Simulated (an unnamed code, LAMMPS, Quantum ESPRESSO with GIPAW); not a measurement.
# 29Si and 1H NMR of a model of amorphous silica with Si-H groups

Aim: build a small model, relax it by DFT, and compute the NMR parameters of every atom, sorted by its surroundings. The system is an amorphous silica with Si-H groups of 47 atoms, Si15H4O28.

## 1. A classical quench

A glass has no crystal structure to start from, so one is made by melting and cooling. A pair potential does this in seconds, where DFT would need days.

14 SiO2 and 1 SiF4 are placed at random in a cube, melted at 3000 K and cooled at 20 K/ps under a pair potential with partial charges, then annealed from 600 K and put through a short minimisation. The parameters are a working set for making starting structures, not a validated force field for this composition.

Contents of glass.data:

```
glass

47 atoms
3 atom types

0 8.9001 xlo xhi
0 8.9001 ylo yhi
0 8.9001 zlo zhi

Masses

1 28.085 # Si
2 18.998 # F
3 15.999 # O

Atoms # charge

1 1 2.4000 8.8947 6.5809 3.0074
2 1 2.4000 7.5696 8.8213 1.9222
3 1 2.4000 2.5329 7.4540 3.6796
4 1 2.4000 4.0714 4.5980 4.7560
5 1 2.4000 0.8170 1.9048 4.8303
6 1 2.4000 1.5347 2.4252 8.5603
7 1 2.4000 8.3595 5.3724 4.6800
8 1 2.4000 5.7887 5.1436 3.6974
9 1 2.4000 0.4142 8.6146 6.3406
10 1 2.4000 2.5768 1.4055 2.1117
11 1 2.4000 3.9947 0.1690 4.2442
12 1 2.4000 7.1814 6.5618 2.5225
13 1 2.4000 1.1351 6.5131 0.7940
14 1 2.4000 6.9477 3.9041 4.3213
15 1 2.4000 4.5004 4.5538 2.4857
16 2 -0.6000 4.3184 4.2528 8.4732
17 2 -0.6000 4.7915 6.8815 1.9768
18 2 -0.6000 5.9053 1.6583 4.7926
19 2 -0.6000 7.1544 5.8677 8.3610
20 3 -1.2000 1.7339 4.5263 7.2025
21 3 -1.2000 8.3599 2.0047 2.7569
22 3 -1.2000 6.1668 3.6595 0.8751
23 3 -1.2000 5.4825 8.2150 6.1573
24 3 -1.2000 4.3194 6.8149 5.3724
[... 20 lines left out ...]
45 3 -1.2000 5.6945 1.6493 8.5893
46 3 -1.2000 7.4639 7.4481 4.7148
47 3 -1.2000 6.0187 8.5696 8.1142
```

Contents of in.glass:

```
units metal
atom_style charge
boundary p p p
read_data glass.data
pair_style hybrid/overlay coul/dsf 0.25 8.0 pedone 5.5
pair_coeff * * coul/dsf
pair_coeff 1 1 pedone 0 1 1 20 # Si-Si
pair_coeff 1 2 pedone 0.272443 2.0067 2.02 1 # Si-F
pair_coeff 1 3 pedone 0.340554 2.0067 2.1 1 # Si-O
pair_coeff 2 2 pedone 0.042395 1.379316 3.404836 22 # F-F
pair_coeff 2 3 pedone 0.042395 1.379316 3.51014 22 # F-O
pair_coeff 3 3 pedone 0.042395 1.379316 3.618701 22 # O-O
neigh_modify every 1 delay 0 check yes one 4000
minimize 1e-6 1e-6 300 3000
reset_timestep 0
timestep 0.001
velocity all create 3000 5381 mom yes rot yes
thermo_style custom step temp pe press vol density
thermo 5000
fix 1 all nvt temp 3000 3000 0.1
run 20000
unfix 1
timestep 0.002
thermo 5625
dump 1 all custom 13500 quench.dump id type xs ys zs
dump_modify 1 sort id
fix 2 all nvt temp 3000 300 0.1
run 67500
unfix 2
undump 1
thermo 2500
fix 3 all npt temp 600 300 0.1 iso 1.0 1.0 1.0
run 15000
unfix 3
fix 4 all box/relax iso 0.0
minimize 1e-10 1e-8 2000 20000
write_dump all custom final.dump id type xs ys zs modify sort id
```

Launch:

```console
> lmp -in in.glass -log none -nocite
```

Numbers of over 12 decimals in the logs are rounded to 6 here.

Output:

```text
LAMMPS
  orthogonal box = (0 0 0) to (8.9001 8.9001 8.9001)
  47 atoms
   Step          Temp          E_pair         E_mol          TotEng         Press
         0   0             -115.63814      0             -115.63814      494034.69
       122   0             -783.00743      0             -783.00743     -9264.2906
122 steps with 47 atoms
Minimization stats:
  Stopping criterion = linesearch alpha is zero
  Energy initial, next-to-last, final =
     -115.638135141823  -783.007430240952  -783.007430240952
   Step          Temp          PotEng         Press          Volume        Density
         0   3000          -783.00743      17761.485      704.99276      2.2264146
      5000   3285.4673     -766.7764       20987.156      704.99276      2.2264146
     10000   3764.9096     -766.18051     -17866.976      704.99276      2.2264146
     15000   3416.7827     -757.4431      -4022.6676      704.99276      2.2264146
     20000   2728.4021     -767.34675      28479.299      704.99276      2.2264146
20000 steps with 47 atoms
   Step          Temp          PotEng         Press          Volume        Density
     20000   2728.4021     -767.34675      28479.299      704.99276      2.2264146
     22500   2401.9462     -763.29149     -6754.7197      704.99276      2.2264146
     28125   3091.6061     -768.15181      31516.118      704.99276      2.2264146
     33750   2028.1056     -770.31743     -23462.475      704.99276      2.2264146
     39375   2108.6016     -769.61264     -36810.779      704.99276      2.2264146
     45000   2048.744      -773.27078     -27134.63       704.99276      2.2264146
     50625   1747.6402     -773.59532     -35947.686      704.99276      2.2264146
     56250   1247.918      -775.04131     -32800.171      704.99276      2.2264146
     61875   1327.2599     -777.88745     -33745.778      704.99276      2.2264146
     67500   1177.9616     -778.8647      -28415.447      704.99276      2.2264146
     73125   884.5109      -780.42453     -16735.445      704.99276      2.2264146
     78750   614.01721     -781.33664     -30894.692      704.99276      2.2264146
     84375   402.39091     -783.16482     -61510.208      704.99276      2.2264146
     87500   287.34403     -783.57557     -35401.985      704.99276      2.2264146
67500 steps with 47 atoms
   Step          Temp          PotEng         Press          Volume        Density
     87500   287.34403     -783.57557     -35401.985      704.99276      2.2264146
     90000   506.09571     -783.48306     -14947.96       652.34233      2.4061081
     92500   545.85258     -784.71925      20679.603      629.67426      2.4927272
     95000   441.72344     -784.24725     -479.68016      639.97816      2.4525933
     97500   409.83261     -784.32265     -7330.4777      637.35873      2.462673
    100000   317.1748      -784.86726     -5993.9791      636.83162      2.4647114
    102500   326.61341     -785.43482     -10343.562      629.53355      2.4932843
15000 steps with 47 atoms
WARNING: Energy due to 1 extra global DOFs will be included in minimizer energies
   Step          Temp          PotEng         Press          Volume        Density
    102500   326.61341     -785.43482     -10343.562      629.53355      2.4932843
    102592   326.61341     -786.42948      3524.4746      623.98234      2.5154657
92 steps with 47 atoms
Minimization stats:
  Stopping criterion = energy tolerance
  Energy initial, next-to-last, final =
     -785.434818545231  -786.429482110837  -786.429482152783
```

After the quench: F replaced by H on its Si.

## 2. DFT relaxation

NMR parameters follow bond lengths and angles closely, so the start is relaxed by DFT first. Cell and atoms are free. D3 dispersion is added for the weak contacts.

This step: DFT, PBE-D3(BJ), plane waves, PAW, scalar-relativistic, relaxation; PAW set soft_1 (unnamed code).

Contents of input.yaml:

```yaml
crystal:
  lattice:
    - [8.5452367579, 0.0, 0.0]
    - [0.0, 8.5452367579, 0.0]
    - [0.0, 0.0, 8.5452367579]
  atoms:
    - { symbol: Si, position: [0.940812, 0.379088, 0.466035] }
    - { symbol: Si, position: [0.678972, 0.398411, 0.985289] }
    - { symbol: Si, position: [0.417734, 0.471618, 0.460958] }
    - { symbol: Si, position: [0.252992, 0.666187, 0.681598] }
    - { symbol: Si, position: [0.437405, 0.991258, 0.57323] }
    - { symbol: Si, position: [0.11914, 0.141164, 0.648969] }
    - { symbol: Si, position: [0.999821, 0.536244, 0.145972] }
    - { symbol: Si, position: [0.934017, 0.820686, 0.572411] }
    - { symbol: Si, position: [0.007686, 0.87724, 0.22927] }
    - { symbol: Si, position: [0.137316, 0.10633, 0.994151] }
    - { symbol: Si, position: [0.686348, 0.030276, 0.943456] }
    - { symbol: Si, position: [0.374761, 0.808638, 0.288285] }
    - { symbol: Si, position: [0.374967, 0.835953, 0.934291] }
    - { symbol: Si, position: [0.713632, 0.558499, 0.668869] }
    - { symbol: Si, position: [0.339305, 0.360492, 0.150462] }
    - { symbol: H, position: [0.592325, 0.059847, 0.609177] }
    - { symbol: H, position: [0.714507, 0.996475, 0.110971] }
    - { symbol: H, position: [0.814095, 0.280321, 0.401346] }
    - { symbol: H, position: [0.820324, 0.944149, 0.875418] }
    - { symbol: O, position: [0.065945, 0.263484, 0.52271] }
    - { symbol: O, position: [0.978302, 0.496675, 0.33187] }
    - { symbol: O, position: [0.371065, 0.34206, 0.338573] }
    - { symbol: O, position: [0.017187, 0.986167, 0.61415] }
    - { symbol: O, position: [0.576323, 0.499815, 0.55368] }
    - { symbol: O, position: [0.850478, 0.443384, 0.067669] }
    - { symbol: O, position: [0.774546, 0.73675, 0.635084] }
    - { symbol: O, position: [0.398204, 0.635322, 0.35464] }
    - { symbol: O, position: [0.671003, 0.521997, 0.844443] }
    - { symbol: O, position: [0.22295, 0.947001, 0.925181] }
    - { symbol: O, position: [0.077262, 0.704346, 0.6274] }
    - { symbol: O, position: [0.274562, 0.201637, 0.076982] }
    - { symbol: O, position: [0.295994, 0.505895, 0.599737] }
    - { symbol: O, position: [0.023526, 0.041763, 0.129697] }
    - { symbol: O, position: [0.695329, 0.213402, 0.933717] }
    - { symbol: O, position: [0.315954, 0.670323, 0.86127] }
    - { symbol: O, position: [0.419326, 0.812416, 0.110959] }
    - { symbol: O, position: [0.088387, 0.189732, 0.831889] }
    - { symbol: O, position: [0.304939, 0.111785, 0.619025] }
    - { symbol: O, position: [0.189487, 0.85276, 0.290584] }
    - { symbol: O, position: [0.452543, 0.941025, 0.396402] }
    - { symbol: O, position: [0.529753, 0.94753, 0.883938] }
    - { symbol: O, position: [0.912077, 0.84126, 0.384867] }
    - { symbol: O, position: [0.983176, 0.722514, 0.119507] }
    - { symbol: O, position: [0.363731, 0.821455, 0.637411] }
    - { symbol: O, position: [0.512128, 0.403331, 0.079043] }
    - { symbol: O, position: [0.181443, 0.472598, 0.124813] }
    - { symbol: O, position: [0.856084, 0.454087, 0.608336] }
  symmetry: { detect: false }
kpoints:
  mp_grid: { grid: [2, 2, 2] }
scf:
  occupations: { method: fermi_dirac, width: 0.05 }
hamiltonian:
  xc: pbe
  dispersion: d3bj
  pseudopotentials: { kind: paw, paw: { folder: soft_1 } }
output:
  forces: true
  stress: true
relax:
  f_tol: 0.04
  max_steps: 150
  escape_saddle: false
  cell: { stress_tol: 0.4, fix: [] }
```

Launch:

```console
> dft run input.yaml --threads 4 --pin off --max-ram 16384MiB --backend cpu --events-out ev --progress --plain --runs-dir out
```

Output:

```text
Engine: dft, aarch64-unknown-linux-gnu
Pseudopotentials: kind: paw
Pseudopotential: Si, paw, valence charge 4, recommended cutoff 420 eV (normal), soft_1/Si.paw
Pseudopotential: H, paw, valence charge 1, recommended cutoff 420 eV (normal), soft_1/H.paw
Pseudopotential: O, paw, valence charge 6, recommended cutoff 420 eV (normal), soft_1/O.paw
Functional definition: PBE
  parameter kappa = 0.804
  parameter beta = 0.066725
  exchange = pbe_x(kappa = kappa, mu = beta*pi^2/3)
  correlation = pbe_c(beta = beta)
Crystal: 47 atoms, lattice volume = 623.982 Å³
Basis set: ecut = 420 eV, 12149 PW (Γ), exchange–correlation on 120×120×120 points (8 copies of the dense FFT grid, shifted against one another)
Bands: 163, of which v1, the nominal top of the filled ones, is band 116 counted from 1 (115 counted from 0)
Symmetry: 1 space group operations
k-points: 8
Non-local potential: Si, projectors of the file, l = 0: 2, l = 1: 2, l = 2: 1
Non-local potential: H, projectors of the file, l = 0: 2, l = 1: 1
Non-local potential: O, projectors of the file, l = 0: 2, l = 1: 2, l = 2: 1
PAW form: soft (Blöchl's): semilocal exchange-correlation on the pseudo side does not see the compensation charge
PAW one-centre angular grid: Si, 110 points (default); XC on 64 Gauss nodes
PAW one-centre angular grid: H, 110 points (default); XC on 64 Gauss nodes
PAW one-centre angular grid: O, 110 points (default); XC on 64 Gauss nodes
Initial density: superposition of atomic densities (chi_scale 0.1, normalization cell, long waves kept (reshape's long-wave potential 0.45 eV rms))
Initial wavefunctions: pseudopotential atomic-orbital guess
Functional: x = pbe(κ = 0.804, μ = 0.219515), c = pbe(β = 0.066725)
SCF iter   1: F=—  HF=-25561.108807 eV  |F-HF|=—  |Δ(HF+E_count)|=         —  Δρ=1.27e-1  dr2=9.14e1  ethr=3.10e-3  ⟨swp⟩=6.0  Hψ=5908  notcnv=0  defer=159
preconditioner: auto → Resta (q_TF=auto, 2.314 Å⁻¹)  ε∞=2.7  [insulator: Δε(μ)=6.762 eV  Ē_g=17.449 eV  σ=0.050 eV  W_gap=1.00  n_scr=122 (ndim 8)  ℏωp=22.6 eV  f_vac=0.088  D(μ)=0.00/eV (n_scr^D=0)  ε∞_Penn≈2.7]
SCF iter   2: F=—  HF=-25535.732975 eV  |F-HF|=—  |Δ(HF+E_count)|=    2.54e1  Δρ=4.40e-2  dr2=7.14e0  ethr=3.10e-3  ⟨swp⟩=3.0  Hψ=3170  notcnv=0  defer=334
SCF iter   3: F=—  HF=-25534.432944 eV  |F-HF|=—  |Δ(HF+E_count)|=    1.30e0  Δρ=2.01e-2  dr2=1.96e0  ethr=3.08e-3  ⟨swp⟩=3.1  Hψ=1147  notcnv=0  defer=334
SCF iter   4: F=—  HF=-25534.253155 eV  |F-HF|=—  |Δ(HF+E_count)|=   1.80e-1  Δρ=3.65e-3  dr2=6.90e-2  ethr=8.45e-4  ⟨swp⟩=3.5  Hψ=2074  notcnv=0  defer=323
SCF iter   5: F=—  HF=-25534.271280 eV  |F-HF|=—  |Δ(HF+E_count)|=   1.81e-2  Δρ=2.21e-3  dr2=2.38e-2  ethr=2.98e-5  ⟨swp⟩=2.0  Hψ=1942  notcnv=0  defer=323
SCF iter   6: F=—  HF=-25534.273722 eV  |F-HF|=—  |Δ(HF+E_count)|=   2.44e-3  Δρ=7.81e-4  dr2=3.47e-3  ethr=1.03e-5  ⟨swp⟩=2.0  Hψ=1761  notcnv=0  defer=323
SCF iter   7: F=—  HF=-25534.274796 eV  |F-HF|=—  |Δ(HF+E_count)|=   1.07e-3  Δρ=2.76e-4  dr2=4.64e-4  ethr=1.49e-6  ⟨swp⟩=2.0  Hψ=1647  notcnv=0  defer=323
SCF iter   8: F=—  HF=-25534.274882 eV  |F-HF|=—  |Δ(HF+E_count)|=   8.52e-5  Δρ=1.00e-4  dr2=6.10e-5  ethr=2.00e-7  ⟨swp⟩=2.0  Hψ=1783  notcnv=0  defer=323
SCF iter   9: F=—  HF=-25534.274656 eV  |F-HF|=—  |Δ(HF+E_count)|=   2.26e-4  Δρ=1.85e-5  dr2=2.02e-6  ethr=2.63e-8  ⟨swp⟩=2.0  Hψ=2140  notcnv=0  defer=323
SCF iter  10: F=—  HF=-25534.274657 eV  |F-HF|=—  |Δ(HF+E_count)|=   6.92e-7  Δρ=1.17e-5  dr2=6.55e-7  ethr=8.69e-10  ⟨swp⟩=2.0  Hψ=1909  notcnv=0  defer=323
SCF iter  11: F=-25534.274657 eV  HF=-25534.274657 eV  |F-HF|=8.11e-9  |Δ(HF+E_count)|=   2.05e-8  Δρ=3.97e-6  dr2=8.00e-8  ethr=4.31e-11  ⟨swp⟩=3.2  Hψ=5054  notcnv=0
SCF 1 converged in 11 iterations: F = -25534.274657 eV  dr2 = 8.00e-8
[... from here on, the SCF cycles and remarks between the steps are left out, and one step in 2 is shown ...]
[...]
E_xc         = -2904.609022
  E_vxc        = -3343.716890  (∫ρ·V_xc dr)
  E_paw        = -12262.147205  (= ΣΔE_a)
  E_vpaw       = -1278.474353  (= ΣTr[D̂ρ^β])
  E_aug_tail   = 0.019095  (compensation charges beyond the density's cutoff)
  E_ewald      = -7363.931873
  E_disp       = -5.723201  (pairwise vdW)
  E_smearing   = -0.000000  (= −TS)
  E_closure    = -0.000000  (closes the sum)
  Σ components = -25539.713363   (vs F -25539.713363, Δ=0.00e0)
--- Forces (eV/Å), atoms counted from 1 ---
  atom   1  Si     0.00317476     0.01865527     0.01880248
  atom   2  Si     0.00789632     0.01491416    -0.00620397
  atom   3  Si     0.00868052     0.00317361     0.00190186
  atom   4  Si     0.00639960    -0.00957738     0.01100735
  atom   5  Si    -0.00909518    -0.00487102    -0.02271647
  atom   6  Si    -0.00209106    -0.00332617    -0.01003821
  atom   7  Si    -0.01699564     0.01379310    -0.01964346
  atom   8  Si    -0.01037877    -0.00266500    -0.00197903
  atom   9  Si    -0.01437734     0.00223742    -0.01436489
  atom  10  Si    -0.00143310    -0.01871286     0.02074101
  atom  11  Si    -0.00132563     0.00826021    -0.00038467
  atom  12  Si     0.02260318     0.00945684    -0.01317006
  atom  13  Si     0.00025661    -0.00937013     0.01231930
  atom  14  Si    -0.00191292    -0.00103862     0.01206552
[...]
atom  43  O      0.00524761    -0.00492845     0.00623679
  atom  44  O      0.00252857     0.00007614     0.00095270
  atom  45  O     -0.00320317    -0.00303796     0.00243442
  atom  46  O     -0.00278872    -0.00231430     0.00052842
  atom  47  O      0.00132465    -0.01092936    -0.01054749
  max |Σ_I F_I| component: 2.54e-5 eV/Å
--- Stress (GPa, compression-positive) ---
       -0.000878      -0.053046      -0.011610
       -0.053046       0.074332      -0.010545
       -0.011612      -0.010537      -0.014380
  P = ⅓ Tr σ = 0.0197 GPa (0.197 kbar)
--- Relaxed structure (24 steps of the walk, 24 accepted, 2 SCFs on fresh bases) ---
  F+E_penalty+E_count = -25539.71336332 eV   max|allowed force component| = 2.272e-2 eV/Å   (the final SCF, on the basis selected at the relaxed cell)
  cell:  # Å, volume = 641.3574 Å³
    - [8.154521, -0.715506, -0.149232]
    - [-0.715506, 9.253437, 0.076240]
    - [-0.149232, 0.076240, 8.560827]
  atoms:
    - { symbol: Si, position: [0.906337, 0.340178, 0.509859] }
    - { symbol: Si, position: [0.609900, 0.396043, 0.983054] }
    - { symbol: Si, position: [0.412221, 0.524366, 0.463898] }
    - { symbol: Si, position: [0.277552, 0.712476, 0.686926] }
    - { symbol: Si, position: [0.427735, 1.010822, 0.534087] }
    - { symbol: Si, position: [0.097723, 0.109243, 0.657191] }
    - { symbol: Si, position: [0.946237, 0.479801, 0.173931] }
    - { symbol: Si, position: [0.942066, 0.807280, 0.574280] }
    - { symbol: Si, position: [0.043602, 0.796401, 0.218262] }
    - { symbol: Si, position: [0.178372, 0.056364, 1.015120] }
    - { symbol: Si, position: [0.710048, 0.115722, 0.893946] }
    - { symbol: Si, position: [0.430473, 0.808622, 0.279414] }
    - { symbol: Si, position: [0.455897, 0.858907, 0.950691] }
    - { symbol: Si, position: [0.713993, 0.534133, 0.671052] }
    - { symbol: Si, position: [0.275683, 0.364370, 0.158283] }
    - { symbol: H, position: [0.571558, 0.110599, 0.595610] }
    - { symbol: H, position: [0.807491, 1.113013, 0.042983] }
    - { symbol: H, position: [0.764107, 0.230882, 0.458605] }
    - { symbol: H, position: [0.811152, 1.162254, 0.758313] }
    - { symbol: O, position: [0.056744, 0.259750, 0.578701] }
    - { symbol: O, position: [0.961172, 0.449632, 0.361847] }
    - { symbol: O, position: [0.318139, 0.403927, 0.341991] }
    - { symbol: O, position: [-0.056124, 0.975281, 0.625743] }
    - { symbol: O, position: [0.563548, 0.459001, 0.553048] }
    - { symbol: O, position: [0.768158, 0.395489, 0.106032] }
    - { symbol: O, position: [0.769768, 0.705543, 0.622283] }
    - { symbol: O, position: [0.493461, 0.675622, 0.377422] }
    - { symbol: O, position: [0.656026, 0.523878, 0.850903] }
    - { symbol: O, position: [0.329842, 0.972690, 0.979135] }
    - { symbol: O, position: [0.088541, 0.743184, 0.674602] }
    - { symbol: O, position: [0.233767, 0.187849, 0.138693] }
    - { symbol: O, position: [0.286433, 0.561391, 0.596775] }
    - { symbol: O, position: [0.037805, -0.062140, 0.102475] }
[...]
- { symbol: O, position: [0.942487, 0.651689, 0.133997] }
    - { symbol: O, position: [0.399631, 0.847002, 0.608792] }
    - { symbol: O, position: [0.441141, 0.427446, 0.061657] }
    - { symbol: O, position: [0.110088, 0.430960, 0.097617] }
    - { symbol: O, position: [0.864257, 0.441557, 0.653028] }
[key lines of the parts left out:]
SCF converged after 4 iterations
Free energy (F): -25539.713363 eV
Fermi energy:    4.372667 eV
```

Run time: 6.9 min. Hardware: 4 threads of Arm Neoverse V1, shared host; peak memory 2.4 GiB; 27 min of CPU time.

The steps of the relaxation (22 of 26):

| step | energy less that of the first step (eV) | largest force component (eV/Å) | pressure (GPa) | volume (Å³) |
| --- | --- | --- | --- | --- |
| 1 | 0.0000 | 4.1285 | 4.40 | 623.98 |
| 2 | -1.9435 | 3.0914 | 2.15 | 631.55 |
| 3 | -3.7447 | 1.3353 | 1.63 | 629.07 |
| 5 | -4.5940 | 0.3007 | 0.20 | 631.64 |
| 6 | -4.7097 | 0.2212 | 0.01 | 632.83 |
| 7 | -4.7964 | 0.1233 | -0.11 | 631.82 |
| 8 | -4.8499 | 0.2120 | -0.05 | 629.77 |
| 9 | -4.8849 | 0.5735 | -0.12 | 630.66 |
| 11 | -5.0236 | 0.3406 | -0.30 | 631.55 |
| 12 | -5.0673 | 0.2013 | -0.07 | 634.95 |
| 13 | -5.0861 | 0.1077 | 0.00 | 633.66 |
| 14 | -5.0884 | 0.1989 | -0.33 | 634.03 |
| 15 | -5.0930 | 0.1262 | 0.36 | 632.59 |
| 16 | -5.1000 | 0.1148 | -0.15 | 635.33 |
| 18 | -5.1073 | 0.1478 | 0.10 | 633.96 |
| 19 | -5.1125 | 0.0731 | 0.04 | 634.27 |
| 20 | -5.1136 | 0.0218 | 0.01 | 634.46 |
| 21* | -5.3782 | 0.0209 | 0.57 | 634.46 |
| 22 | -5.3888 | 0.1721 | 0.01 | 641.13 |
| 24 | -5.4199 | 0.0599 | 0.00 | 641.27 |
| 25 | -5.4208 | 0.0228 | 0.00 | 641.36 |
| 26* | -5.4387 | 0.0227 | 0.02 | 641.36 |

Relaxation steps marked * repeat the geometry before them on a plane-wave basis chosen anew for their cell, so energy and pressure can jump there. Other such steps can lie between the rows shown.

| cell as run | before | after | change |
| --- | --- | --- | --- |
| a (Å) | 8.545 | 8.187 | -4.2 % |
| b (Å) | 8.545 | 9.281 | +8.6 % |
| c (Å) | 8.545 | 8.562 | +0.2 % |
| α (°) | 90.00 | 88.94 | -1.2 % |
| β (°) | 90.00 | 92.08 | +2.3 % |
| γ (°) | 90.00 | 99.44 | +10.5 % |
| volume (Å³/atom) | 13.28 | 13.65 | +2.8 % |

The atoms that moved most (Å, as changes of fractional coordinates times the final cell):

| atom | dx | dy | dz | length |
| --- | --- | --- | --- | --- |
| H19 | -0.213 | 2.016 | -0.985 | 2.254 |
| H17 | 0.685 | 1.007 | -0.587 | 1.352 |
| O33 | 0.195 | -0.974 | -0.243 | 1.022 |
| O34 | -0.964 | 0.265 | -0.210 | 1.022 |
| O39 | 0.410 | -0.858 | -0.354 | 1.015 |
| O29 | 0.845 | 0.165 | 0.448 | 0.971 |
| O36 | 0.899 | -0.087 | 0.048 | 0.905 |
| Si11 | 0.140 | 0.770 | -0.421 | 0.888 |

(Part 1 of 3 ends here.)

[Banner, clock, file and message-heading lines were taken out of the pw.x and gipaw.x logs.]

[Logs are printed without paths, hosts, clocks, repeated set-up lines and the standing remarks that a program may print on its own settings, such as how far it seeks lower states.]

[Hosts, paths, dates, database ids (printed as entryN), source tags and the programs' standing remarks are cut or masked in the printed files.]

[Where a shifted k mesh is named, it is that of the shielding runs; field gradients and relaxations by the unnamed code can have run on the unshifted mesh.]

[This study's Quantum ESPRESSO runs used a patched development version (8.0dev).]
